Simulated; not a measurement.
## Ag(100) / 4 layers LiF / Ag(100): current against voltage

Aim: the current through Ag(100) / 4 layers LiF / Ag(100) against voltage, with the density solved under bias.

Method: plane-wave DFT, PBE+D3(BJ), PAW files; relaxation of a short slab with its lowest layers held; PAW set soft_1, in the first sound run; inputs show where later runs differ.

**1. Set-up**

The cell holds 16 atoms: 8 Ag, 4 F and 4 Li. Its edges and angles: a = 2.889 Å, b = 2.889 Å, c = 39.009 Å, α = 90.0°, β = 90.0°, γ = 90.0°. It derives from LiF and Ag. Vacuum lies along c.

**2. Relaxation of a short slab**

The distances at the junction aren't known in advance. A short slab of four layers a side finds them cheaply; its lowest layers are held. D3(BJ) dispersion is added in case the barrier binds weakly; it also acts between the metal's atoms, where it tends to overbind.

Contents of input.yaml:

```yaml
crystal:
  lattice:
    - [2.8893797293, 0.0, 0.0]
    - [0.0, 2.8893797293, 0.0]
    - [0.0, 0.0, 39.008630346]
  atoms:
    - { symbol: Ag, position: [0.5, 0.5, 0.1538121166] }
    - { symbol: Ag, position: [0.0, 0.0, 0.2061877059] }
    - { symbol: Ag, position: [0.5, 0.5, 0.2585632951] }
    - { symbol: Ag, position: [0.0, 0.0, 0.3109388844] }
    - { symbol: F, position: [0.0, 0.0, 0.3852814074] }
    - { symbol: Li, position: [0.5, 0.5, 0.3852814074] }
    - { symbol: F, position: [0.5, 0.5, 0.4361251164] }
    - { symbol: Li, position: [0.0, 0.0, 0.4361251164] }
    - { symbol: F, position: [0.0, 0.0, 0.4869688253] }
    - { symbol: Li, position: [0.5, 0.5, 0.4869688253] }
    - { symbol: F, position: [0.5, 0.5, 0.5378125343] }
    - { symbol: Li, position: [0.0, 0.0, 0.5378125343] }
    - { symbol: Ag, position: [0.5, 0.5, 0.6121550573] }
    - { symbol: Ag, position: [0.0, 0.0, 0.6645306466] }
    - { symbol: Ag, position: [0.5, 0.5, 0.7169062358] }
    - { symbol: Ag, position: [0.0, 0.0, 0.7692818251] }
kpoints:
  mp_grid: { grid: [9, 9, 1] }
hamiltonian:
  xc: pbe
  dispersion: d3bj
  pseudopotentials: { kind: paw, paw: { folder: soft_1 } }
scf:
  occupations: { method: fermi_dirac, width: 0.1 }
relax:
  f_tol: 0.03
  max_steps: 80
  constraints: [{ sites: [0, 1] }]
output:
  write_potential: true
  write_density: true
  volumetric_format: npy
```

Run with:

```sh
$ dft run input.yaml --threads 4 --pin off --max-ram 15360MiB --backend cpu --events-out ev --progress --plain --runs-dir out
```

Numbers of over 12 decimals in the logs are rounded to 6 here.

The program printed:

```text
Warning: crystal.symmetry: narrowed to the stabiliser of the relax constraints — unitary ops 16 → 8; lowered at sites 0, 1, 14, 15 (the operations that carried what is held of a site onto what its image site leaves free; the constrained walk keeps no symmetry that its constraints do not admit)
Engine: dft, x86_64-unknown-linux-gnu
Pseudopotentials: kind: paw
Pseudopotential: Ag, paw, valence charge 19, recommended cutoff 420 eV (normal), soft_1/Ag.paw
Pseudopotential: F, paw, valence charge 7, recommended cutoff 420 eV (normal), soft_1/F.paw
Pseudopotential: Li, paw, valence charge 3, recommended cutoff 420 eV (normal), soft_1/Li.paw
Functional definition: PBE
  parameter kappa = 0.804
  parameter beta = 0.066725
  exchange = pbe_x(kappa = kappa, mu = beta*pi^2/3)
  correlation = pbe_c(beta = beta)
Crystal: 16 atoms, lattice volume = 325.664 Å³
Basis set: ecut = 420 eV, 6327 PW (Γ), exchange–correlation on 40×40×540 points (8 copies of the dense FFT grid, shifted against one another)
Bands: 116, of which v1, the nominal top of the filled ones, is band 96 counted from 1 (95 counted from 0)
Symmetry: 8 space group operations
k-points: 15 of 81
Non-local potential: Ag, projectors of the file, l = 0: 3, l = 1: 2, l = 2: 2, l = 3: 1
Non-local potential: F, projectors of the file, l = 0: 2, l = 1: 2, l = 2: 1
Non-local potential: Li, projectors of the file, l = 0: 3, l = 1: 2, l = 2: 1
PAW form: soft (Blöchl's): semilocal exchange-correlation on the pseudo side does not see the compensation charge
PAW one-centre angular grid: Ag, 590 points (default); XC on 64 Gauss nodes
PAW one-centre angular grid: F, 110 points (default); XC on 64 Gauss nodes
PAW one-centre angular grid: Li, 110 points (default); XC on 96 Gauss nodes
Initial density: superposition of atomic densities (neutral atoms: chi_scale 0, normalization atom)
Initial wavefunctions: pseudopotential atomic-orbital guess
Functional: x = pbe(κ = 0.804, μ = 0.219515), c = pbe(β = 0.066725)
SCF iter   1: F=—  HF=-64798.171348 eV  |F-HF|=—  |Δ(HF+E_count)|=         —  Δρ=6.93e-2  dr2=3.21e1  ethr=3.10e-3  ⟨swp⟩=8.0  Hψ=7328  notcnv=0  defer=34
preconditioner: auto → LDOS  [metal: Δε(μ)=0.145 eV  Ē_g=9.737 eV  σ=0.100 eV  W_gap=0.35  n_scr=90 (ndim 8)  ℏωp=21.8 eV  f_vac=0.311  D(μ)=2.94/eV (n_scr^D=14)  β→1.0]
SCF iter   2: F=—  HF=-64797.802546 eV  |F-HF|=—  |Δ(HF+E_count)|=   3.69e-1  Δρ=7.90e-2  dr2=1.68e1  ethr=3.10e-3  ⟨swp⟩=3.3  Hψ=4516  notcnv=0  defer=133
SCF iter   3: F=—  HF=-64792.819527 eV  |F-HF|=—  |Δ(HF+E_count)|=    4.98e0  Δρ=9.42e-3  dr2=5.19e-1  ethr=3.10e-3  ⟨swp⟩=2.4  Hψ=3584  notcnv=0  defer=152
SCF iter   4: F=—  HF=-64792.786872 eV  |F-HF|=—  |Δ(HF+E_count)|=   3.27e-2  Δρ=1.01e-2  dr2=2.65e-1  ethr=2.70e-4  ⟨swp⟩=2.3  Hψ=3056  notcnv=0  defer=158
SCF iter   5: F=—  HF=-64792.715166 eV  |F-HF|=—  |Δ(HF+E_count)|=   7.17e-2  Δρ=1.46e-3  dr2=2.01e-2  ethr=1.38e-4  ⟨swp⟩=2.3  Hψ=2639  notcnv=0  defer=150
SCF iter   6: F=—  HF=-64792.712818 eV  |F-HF|=—  |Δ(HF+E_count)|=   2.35e-3  Δρ=6.96e-4  dr2=1.43e-3  ethr=1.05e-5  ⟨swp⟩=2.1  Hψ=2792  notcnv=0  defer=153
SCF iter   7: F=—  HF=-64792.713567 eV  |F-HF|=—  |Δ(HF+E_count)|=   7.48e-4  Δρ=3.43e-4  dr2=6.40e-4  ethr=7.43e-7  ⟨swp⟩=2.1  Hψ=2691  notcnv=0  defer=153
SCF iter   8: F=—  HF=-64792.713573 eV  |F-HF|=—  |Δ(HF+E_count)|=   6.58e-6  Δρ=1.10e-4  dr2=1.39e-4  ethr=3.33e-7  ⟨swp⟩=2.0  Hψ=2497  notcnv=0  defer=156
SCF iter   9: F=-64792.713570 eV  HF=-64792.713576 eV  |F-HF|=5.60e-6  |Δ(HF+E_count)|=   2.50e-6  Δρ=3.80e-5  dr2=1.11e-5  ethr=1.17e-8  ⟨swp⟩=9.9  Hψ=14369  notcnv=0
SCF 1 converged in 9 iterations: F = -64792.713570 eV  dr2 = 1.11e-5
  greatest PAW one-centre occupation: 1.001 electrons in one spin orbital (limit 2), on the Ag atom at site 14 (counted from 0), in its partial waves of l = 0
relax step   1: F+E_penalty+E_count = -64792.71357032 eV  Δ(F+E_penalty+E_count) = +0.000e0 eV  max|allowed force component| = 1.963e-1 eV/Å  Δτ_max = 0.0000 Å  (9 SCF iters, dr2 threshold 2.25e-5 eV, accepted)
Initial density: handed on by an earlier stage of this run
Initial wavefunctions: those handed on with the density
iter 1 solved again at ethr=1.16e-4 eV; its pass at ethr=3.10e-3 eV (dr2=2.23e-1 eV) is discarded
SCF iter   1: F=—  HF=-64792.786884 eV  |F-HF|=—  |Δ(HF+E_count)|=         —  Δρ=6.13e-3  dr2=2.33e-1  ethr=1.16e-4  ⟨swp⟩=1.7  Hψ=6549  notcnv=0  defer=119
preconditioner: auto → LDOS  [metal: Δε(μ)=0.042 eV  Ē_g=11.433 eV  σ=0.100 eV  W_gap=0.10  n_scr=90 (ndim 8)  ℏωp=22.5 eV  f_vac=0.321  D(μ)=2.16/eV (n_scr^D=12)  β→1.0]
SCF iter   2: F=—  HF=-64792.769911 eV  |F-HF|=—  |Δ(HF+E_count)|=   1.70e-2  Δρ=5.60e-3  dr2=1.73e-1  ethr=1.16e-4  ⟨swp⟩=2.1  Hψ=3048  notcnv=0  defer=119
SCF iter   3: F=—  HF=-64792.732522 eV  |F-HF|=—  |Δ(HF+E_count)|=   3.74e-2  Δρ=1.44e-3  dr2=8.86e-3  ethr=9.00e-5  ⟨swp⟩=2.0  Hψ=2961  notcnv=0  defer=125
SCF iter   4: F=—  HF=-64792.731167 eV  |F-HF|=—  |Δ(HF+E_count)|=   1.35e-3  Δρ=6.12e-4  dr2=1.59e-3  ethr=4.62e-6  ⟨swp⟩=2.9  Hψ=3163  notcnv=0  defer=125
SCF iter   5: F=—  HF=-64792.730586 eV  |F-HF|=—  |Δ(HF+E_count)|=   5.81e-4  Δρ=1.96e-4  dr2=3.17e-4  ethr=8.28e-7  ⟨swp⟩=2.1  Hψ=2386  notcnv=0  defer=125
SCF iter   6: F=—  HF=-64792.730564 eV  |F-HF|=—  |Δ(HF+E_count)|=   2.18e-5  Δρ=5.85e-5  dr2=2.53e-5  ethr=1.65e-7  ⟨swp⟩=2.0  Hψ=2338  notcnv=0  defer=125
SCF iter   7: F=-64792.730562 eV  HF=-64792.730562 eV  |F-HF|=2.13e-7  |Δ(HF+E_count)|=   2.42e-6  Δρ=1.11e-5  dr2=9.58e-7  ethr=1.25e-9  ⟨swp⟩=9.5  Hψ=13798  notcnv=0
SCF 2 converged in 7 iterations: F = -64792.730562 eV  dr2 = 9.58e-7
  greatest PAW one-centre occupation: 1.001 electrons in one spin orbital (limit 2), on the Ag atom at site 13 (counted from 0), in its partial waves of l = 0
relax step   2: F+E_penalty+E_count = -64792.73056158 eV  Δ(F+E_penalty+E_count) = -1.699e-2 eV  max|allowed force component| = 7.556e-2 eV/Å  Δτ_max = 0.1997 Å  (7 SCF iters, dr2 threshold 2.41e-6 eV, accepted)
SCF iter   1: F=—  HF=-64792.747132 eV  |F-HF|=—  |Δ(HF+E_count)|=         —  Δρ=2.50e-3  dr2=3.42e-2  ethr=2.12e-4  ⟨swp⟩=4.5  Hψ=3966  notcnv=0  defer=146
preconditioner: auto → LDOS  [metal: Δε(μ)=0.061 eV  Ē_g=11.505 eV  σ=0.100 eV  W_gap=0.15  n_scr=90 (ndim 8)  ℏωp=22.5 eV  f_vac=0.321  D(μ)=2.19/eV (n_scr^D=12)  β→1.0]
SCF iter   2: F=—  HF=-64792.743885 eV  |F-HF|=—  |Δ(HF+E_count)|=   3.25e-3  Δρ=2.06e-3  dr2=2.03e-2  ethr=1.78e-5  ⟨swp⟩=2.1  Hψ=3303  notcnv=0  defer=142
SCF iter   3: F=—  HF=-64792.738935 eV  |F-HF|=—  |Δ(HF+E_count)|=   4.95e-3  Δρ=6.78e-4  dr2=1.58e-3  ethr=1.06e-5  ⟨swp⟩=2.0  Hψ=2756  notcnv=0  defer=142
SCF iter   4: F=—  HF=-64792.738611 eV  |F-HF|=—  |Δ(HF+E_count)|=   3.25e-4  Δρ=2.05e-4  dr2=1.52e-4  ethr=8.24e-7  ⟨swp⟩=2.1  Hψ=2746  notcnv=0  defer=142
SCF iter   5: F=—  HF=-64792.738568 eV  |F-HF|=—  |Δ(HF+E_count)|=   4.27e-5  Δρ=4.21e-5  dr2=2.08e-5  ethr=7.90e-8  ⟨swp⟩=2.3  Hψ=2687  notcnv=0  defer=142
SCF iter   6: F=—  HF=-64792.738080 eV  |F-HF|=—  |Δ(HF+E_count)|=   4.88e-4  Δρ=2.26e-5  dr2=4.01e-6  ethr=1.08e-8  ⟨swp⟩=2.0  Hψ=2588  notcnv=0  defer=142
SCF iter   7: F=—  HF=-64792.738080 eV  |F-HF|=—  |Δ(HF+E_count)|=   1.39e-7  Δρ=7.18e-6  dr2=4.03e-7  ethr=2.09e-9  ⟨swp⟩=2.1  Hψ=2410  notcnv=0  defer=142
SCF iter   8: F=-64792.738080 eV  HF=-64792.738080 eV  |F-HF|=2.80e-8  |Δ(HF+E_count)|=   1.02e-7  Δρ=4.24e-6  dr2=5.37e-8  ethr=5.21e-11  ⟨swp⟩=9.7  Hψ=11365  notcnv=0
SCF 3 converged in 8 iterations: F = -64792.738080 eV  dr2 = 5.37e-8
relax step   3: F+E_penalty+E_count = -64792.73807989 eV  Δ(F+E_penalty+E_count) = -7.518e-3 eV  max|allowed force component| = 3.010e-2 eV/Å  Δτ_max = 0.0629 Å  (8 SCF iters, accepted)
[...]
relax step   4: F+E_penalty+E_count = -64792.74196870 eV  Δ(F+E_penalty+E_count) = -3.889e-3 eV  max|allowed force component| = 2.021e-2 eV/Å  Δτ_max = 0.1077 Å  (9 SCF iters, accepted)
[...]
relax step   5: F+E_penalty+E_count = -64792.74331363 eV  Δ(F+E_penalty+E_count) = -1.345e-3 eV  max|allowed force component| = 3.185e-2 eV/Å  Δτ_max = 0.0711 Å  (8 SCF iters, accepted)
SCF iter   1: F=—  HF=-64792.746440 eV  |F-HF|=—  |Δ(HF+E_count)|=         —  Δρ=1.24e-3  dr2=8.88e-3  ethr=4.41e-5  ⟨swp⟩=3.6  Hψ=3481  notcnv=0  defer=141
preconditioner: auto → LDOS  [metal: Δε(μ)=0.059 eV  Ē_g=11.550 eV  σ=0.100 eV  W_gap=0.14  n_scr=90 (ndim 8)  ℏωp=22.5 eV  f_vac=0.325  D(μ)=2.27/eV (n_scr^D=12)  β→1.0]
SCF iter   2: F=—  HF=-64792.745645 eV  |F-HF|=—  |Δ(HF+E_count)|=   7.95e-4  Δρ=1.03e-3  dr2=5.51e-3  ethr=4.63e-6  ⟨swp⟩=2.0  Hψ=3215  notcnv=0  defer=143
SCF iter   3: F=—  HF=-64792.744349 eV  |F-HF|=—  |Δ(HF+E_count)|=   1.30e-3  Δρ=3.47e-4  dr2=4.64e-4  ethr=2.87e-6  ⟨swp⟩=2.0  Hψ=2781  notcnv=0  defer=143
SCF iter   4: F=—  HF=-64792.744258 eV  |F-HF|=—  |Δ(HF+E_count)|=   9.04e-5  Δρ=1.01e-4  dr2=5.14e-5  ethr=2.42e-7  ⟨swp⟩=2.2  Hψ=2963  notcnv=0  defer=143
SCF iter   5: F=—  HF=-64792.743768 eV  |F-HF|=—  |Δ(HF+E_count)|=   4.90e-4  Δρ=3.04e-5  dr2=9.91e-6  ethr=2.68e-8  ⟨swp⟩=2.3  Hψ=2960  notcnv=0  defer=143
SCF iter   6: F=—  HF=-64792.743767 eV  |F-HF|=—  |Δ(HF+E_count)|=   3.88e-7  Δρ=1.13e-5  dr2=9.20e-7  ethr=5.16e-9  ⟨swp⟩=2.0  Hψ=2431  notcnv=0  defer=143
SCF iter   7: F=-64792.743767 eV  HF=-64792.743767 eV  |F-HF|=8.61e-9  |Δ(HF+E_count)|=   4.89e-8  Δρ=3.53e-6  dr2=5.20e-8  ethr=5.21e-11  ⟨swp⟩=8.1  Hψ=12337  notcnv=0
SCF 6 converged in 7 iterations: F = -64792.743767 eV  dr2 = 5.20e-8
  greatest PAW one-centre occupation: 1.001 electrons in one spin orbital (limit 2), on the Ag atom at site 2 (counted from 0), in its partial waves of l = 0
relax step   6: F+E_penalty+E_count = -64792.74376731 eV  Δ(F+E_penalty+E_count) = -4.537e-4 eV  max|allowed force component| = 1.194e-2 eV/Å  Δτ_max = 0.0279 Å  (7 SCF iters, accepted)
NSCF: frozen V_eff on 15 k-points
the band table was solved once a step of the walk had ended and its energy, with any forces and stress, was formed, with the checks that follow a solve (9117 applications of the Hamiltonian). They found nothing against the state; the energy, forces and stress were not computed again (output.eigenvalues in the input reference)
WARN: The input density's exchange-correlation potential varies sharply where the density is thin. Do not read a vacuum level from v_tot or v_xc, or from such a field of the output density. On a cell that repeats whose density bears no net charge and no dipole along the vacuum's axis use v_es (v_loc + v_h of the components); under efield.dipole_correction with no amplitude use v_es + v_field, which holds any external [...]
SCF converged after 7 iterations
Free energy (F): -64792.743767 eV
Harris-Foulkes:  -64792.743767 eV  (|F-HF|=8.61e-9)
Internal energy: -64792.670724 eV  (E = F + TS)
E sigma→0 (E₀):  -64792.707246 eV
Entropy (-TS):   -0.073044 eV (-4.565 meV/atom)
Fermi energy:    6.805453 eV
--- Per-component energies (eV) ---
  E_band       = -3883.016532
  E_kinetic    = 4605.461047
  E_local      = -245909.657416  (includes V_loc(G=0)·N_el)
  E_nonlocal   = 525.831263
  E_hartree    = 121659.379488
  E_xc         = -1618.164111
  E_vxc        = -2053.858001  (∫ρ·V_xc dr)
  E_paw        = -32563.428250  (= ΣΔE_a)
  E_vpaw       = -4369.517412  (= ΣTr[D̂ρ^β])
  E_aug_tail   = 0.007059  (compensation charges beyond the density's cutoff)
  E_ewald      = 88513.038027
  E_disp       = -5.137832  (pairwise vdW)
  E_smearing   = -0.073044  (= −TS)
  E_closure    = -0.000000  (closes the sum)
  Σ components = -64792.743767   (vs F -64792.743767, Δ=0.00e0)
--- Forces (eV/Å), atoms counted from 1 ---
  atom   1  Ag    -0.00000000     0.00000000     0.01217679
  atom   2  Ag     0.00000000     0.00000000    -0.01865524
  atom   3  Ag     0.00000000     0.00000000     0.00186405
  atom   4  Ag    -0.00000000     0.00000000     0.00268449
  atom   5  F      0.00000000     0.00000000     0.00726509
  atom   6  Li     0.00000000     0.00000000     0.01041810
  atom   7  F     -0.00000000     0.00000000     0.00261683
  atom   8  Li     0.00000000     0.00000000    -0.00064669
  atom   9  F      0.00000000     0.00000000    -0.01193509
  atom  10  Li    -0.00000000     0.00000000     0.00530106
  atom  11  F      0.00000000     0.00000000    -0.00523439
  atom  12  Li    -0.00000000     0.00000000    -0.00598341
  atom  13  Ag     0.00000000     0.00000000    -0.00256633
  atom  14  Ag    -0.00000000     0.00000000    -0.00002003
  atom  15  Ag     0.00000000     0.00000000     0.00120946
  atom  16  Ag     0.00000000     0.00000000     0.00146415
  max |Σ_I F_I| component: 4.12e-5 eV/Å
--- Band table (eV; the first three rows and the last of 15) ---
  k-point 0: bands = [... 92 lower, 3.8668, 3.8668, 3.8673, 3.8673, 4.2870, 4.2906, 6.7342, 6.7375, ... 16 higher]
  k-point 1: bands = [... 92 lower, 3.7254, 3.7262, 3.8970, 3.8974, 4.7199, 4.7206, 7.0758, 7.0781, ... 16 higher]
  k-point 2: bands = [... 92 lower, 3.7425, 3.7427, 3.8602, 3.8605, 5.4545, 5.4576, 7.9221, 7.9255, ... 16 higher]
  k-point 14: bands = [... 92 lower, 8.3036, 8.3046, 9.4454, 9.4465, 10.0342, 10.0359, 11.3125, 11.3147, ... 16 higher]
--- Relaxed structure (6 steps of the walk, 6 accepted, 0 SCFs on fresh bases) ---
  F+E_penalty+E_count = -64792.74376731 eV   max|allowed force component| = 1.194e-2 eV/Å
  atoms:
    - { symbol: Ag, position: [0.5, 0.5, 0.1538121166] }
    - { symbol: Ag, position: [0.0, 0.0, 0.2061877059] }
    - { symbol: Ag, position: [0.5, 0.5, 0.258859] }
    - { symbol: Ag, position: [0, 0.0, 0.310695] }
    - { symbol: F, position: [0, 0.0, 0.380091] }
    - { symbol: Li, position: [0.5, 0.5, 0.380305] }
    - { symbol: F, position: [0.5, 0.5, 0.430839] }
    - { symbol: Li, position: [0, 0.0, 0.430834] }
    - { symbol: F, position: [0, 0.0, 0.481557] }
    - { symbol: Li, position: [0.5, 0.5, 0.481516] }
    - { symbol: F, position: [0.5, 0.5, 0.532275] }
    - { symbol: Li, position: [0, 0.0, 0.532016] }
    - { symbol: Ag, position: [0.5, 0.5, 0.601689] }
    - { symbol: Ag, position: [0, 0.0, 0.653536] }
    - { symbol: Ag, position: [0.5, 0.5, 0.706242] }
    - { symbol: Ag, position: [0, 0.0, 0.758504] }
```

Wall time 70 s (4 threads of Intel Xeon Platinum 8375C at 2.90GHz (Ice Lake), shared host); peak memory 1.3 GiB.

The steps of the relaxation:

| step | energy less that of the first step (eV) | largest force component (eV/Å) |
| --- | --- | --- |
| 1 | 0.0000 | 0.1963 |
| 2 | -0.0170 | 0.0756 |
| 3 | -0.0245 | 0.0301 |
| 4 | -0.0284 | 0.0202 |
| 5 | -0.0297 | 0.0318 |
| 6 | -0.0302 | 0.0119 |

The atoms that moved most (Å):

| atom | dx | dy | dz | length |
| --- | --- | --- | --- | --- |
| Ag14 | 0.000 | 0.000 | -0.429 | 0.429 |
| Ag16 | 0.000 | 0.000 | -0.420 | 0.420 |
| Ag15 | 0.000 | 0.000 | -0.416 | 0.416 |
| Ag13 | 0.000 | 0.000 | -0.408 | 0.408 |
| Li12 | 0.000 | 0.000 | -0.226 | 0.226 |
| F11 | 0.000 | 0.000 | -0.216 | 0.216 |
| Li10 | 0.000 | 0.000 | -0.213 | 0.213 |
| F9 | 0.000 | 0.000 | -0.211 | 0.211 |

The relaxed structure:

```cif
data_structure
_symmetry_space_group_name_H-M 'P 1'
_symmetry_Int_Tables_number 1
_cell_length_a 2.8894
_cell_length_b 2.8894
_cell_length_c 39.0086
_cell_angle_alpha 90.000
_cell_angle_beta 90.000
_cell_angle_gamma 90.000
_cell_volume 325.66
loop_
_atom_site_label
_atom_site_type_symbol
_atom_site_fract_x
_atom_site_fract_y
_atom_site_fract_z
_atom_site_occupancy
Ag1 Ag 0.50000 0.50000 0.15381 1
Ag2 Ag 0.00000 0.00000 0.20619 1
Ag3 Ag 0.50000 0.50000 0.25886 1
Ag4 Ag 0.00000 0.00000 0.31070 1
F5 F 0.00000 0.00000 0.38009 1
Li6 Li 0.50000 0.50000 0.38031 1
F7 F 0.50000 0.50000 0.43084 1
Li8 Li 0.00000 0.00000 0.43083 1
F9 F 0.00000 0.00000 0.48156 1
Li10 Li 0.50000 0.50000 0.48152 1
F11 F 0.50000 0.50000 0.53227 1
Li12 Li 0.00000 0.00000 0.53202 1
Ag13 Ag 0.50000 0.50000 0.60169 1
Ag14 Ag 0.00000 0.00000 0.65354 1
Ag15 Ag 0.50000 0.50000 0.70624 1
Ag16 Ag 0.00000 0.00000 0.75850 1
```

This step gave:

```
free energy             : -64792.7438 eV
energy at zero smearing : -64792.7072 eV
Fermi energy            : 6.805 eV
```

The largest force component on a free atom ends at 0.012 eV/Å, under the tolerance of 0.03, after 6 steps.

(Continued in part 2 of 2.)

[Logs are printed without paths, hosts, clocks, repeated set-up lines and the standing remarks that a program may print on its own settings, such as how far it seeks lower states.]

[Hosts, paths, dates, database ids (printed as entryN), source tags and the programs' standing remarks are cut or masked in the printed files.]
